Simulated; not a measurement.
# Ca3PbO (model cell, started as antiperovskite): vibrational entropy S against temperature, fitted and tested on a withheld row

System: Ca3PbO (model cell, started as antiperovskite), 1 Pb, 1 O and 3 Ca in the cell, space group Pm-3m. Cell as run: a = 4.728, b = 4.728, c = 4.728 Å, angles 90.0, 90.0, 90.0°, 5 atoms. From the study “Ca3PbO (model cell, started as antiperovskite): phonons and vibrational spectra”.

Method: DFT LDA, scalar-relativistic, plane waves, PAW; PAW set soft_1. Settings shared by all rows: cutoff 420 eV, 8×8×8 k-mesh, 2×2×2 q-mesh, Methfessel-Paxton occupations, smearing width 0.2 eV, PAW set soft 1. Spin-orbit coupling is left out, which can matter for the heavy elements here. The starting cell was built on a prototype and not taken from a measurement, so the phase need not exist. These are harmonic frequencies at zero temperature: anharmonic shifts, linewidths and thermal expansion are left out.

Harmonic thermodynamic functions per atom, from the density of states. Interpolated from a 2×2×2 q mesh.

Computed values, one withheld:

| temperature (K) | vibrational entropy S (J/mol-atom/K) |
| --- | --- |
| 0 | 0.00 |
| 50 | 3.43 |
| 100 | 10.65 |
| 200 | 23.09 |
| 300 | 32.02 |
| 400 | 38.76 |
| 500 | 44.12 |
| 600 | 48.55 |
| 700 | 52.32 |
| 800 | 55.60 |
| 900 | 58.51 |
| 1000 | ? |

**Question.** Choose a law, fit it, and give the withheld vibrational entropy S (temperature = 1000 K).

**Law.** At high temperature the harmonic entropy is S = 3R [ln(T/θ₀) + 1] + b/T², with kθ₀ the geometric mean of ħω, so S − 3R ln T is a straight line in 1/T² (3R = 24.943 J/(mol K), T in K). Only rows from 300 K up are used. In symbols, S − 3R ln T = c0 + c1 (10⁴/T²), with vibrational entropy S in J/mol-atom/K.

**Fit.** Least squares on 7 rows: the means are 0.0413953 for 10⁴/T² and -110.89 for S − 3R ln T; the sums about the means are Sxx = 0.00744136 and Sxy = 0.0688939. So c1 = Sxy/Sxx = 9.2582 and c0 = -110.89 − c1 × 0.0413953 = -111.274.

| temperature (K) | 10⁴/T² | S − 3R ln T | computed | fit | computed − fit |
| --- | --- | --- | --- | --- | --- |
| 300 | 0.11111 | -110.2517 | 32.02 | 32.026 | -0.006 |
| 400 | 0.0625 | -110.6875 | 38.76 | 38.752 | 0.008 |
| 500 | 0.04 | -110.8935 | 44.12 | 44.110 | 0.010 |
| 600 | 0.027778 | -111.0112 | 48.55 | 48.544 | 0.006 |
| 700 | 0.020408 | -111.0862 | 52.32 | 52.321 | -0.001 |
| 800 | 0.015625 | -111.1369 | 55.60 | 55.608 | -0.008 |
| 900 | 0.012346 | -111.1649 | 58.51 | 58.515 | -0.005 |

The intercept is 3R (1 − ln θ₀), so θ₀ = exp(1 − c0/3R) = 235 K, or 164 cm⁻¹.

**Prediction.** At temperature = 1000 K, 10⁴/T² = 0.01, the fit gives S − 3R ln T = -111.1814, so the law predicts 61.121 J/mol-atom/K. The computed value is 61.12 J/mol-atom/K, within one unit of its last digit of the prediction. The row lies beyond the fitted rows, so this is an extrapolation.

Measured cost: 3 min on 4 threads of Arm Neoverse V2, shared host (DFPT phonons, LDA, Ca3PbO, 5 atoms, k-mesh 8×8×8, cutoff 420 eV, q-mesh 2×2×2).

[Hosts, paths, dates, database ids (printed as entryN), source tags and the programs' standing remarks are cut or masked in the printed files.]
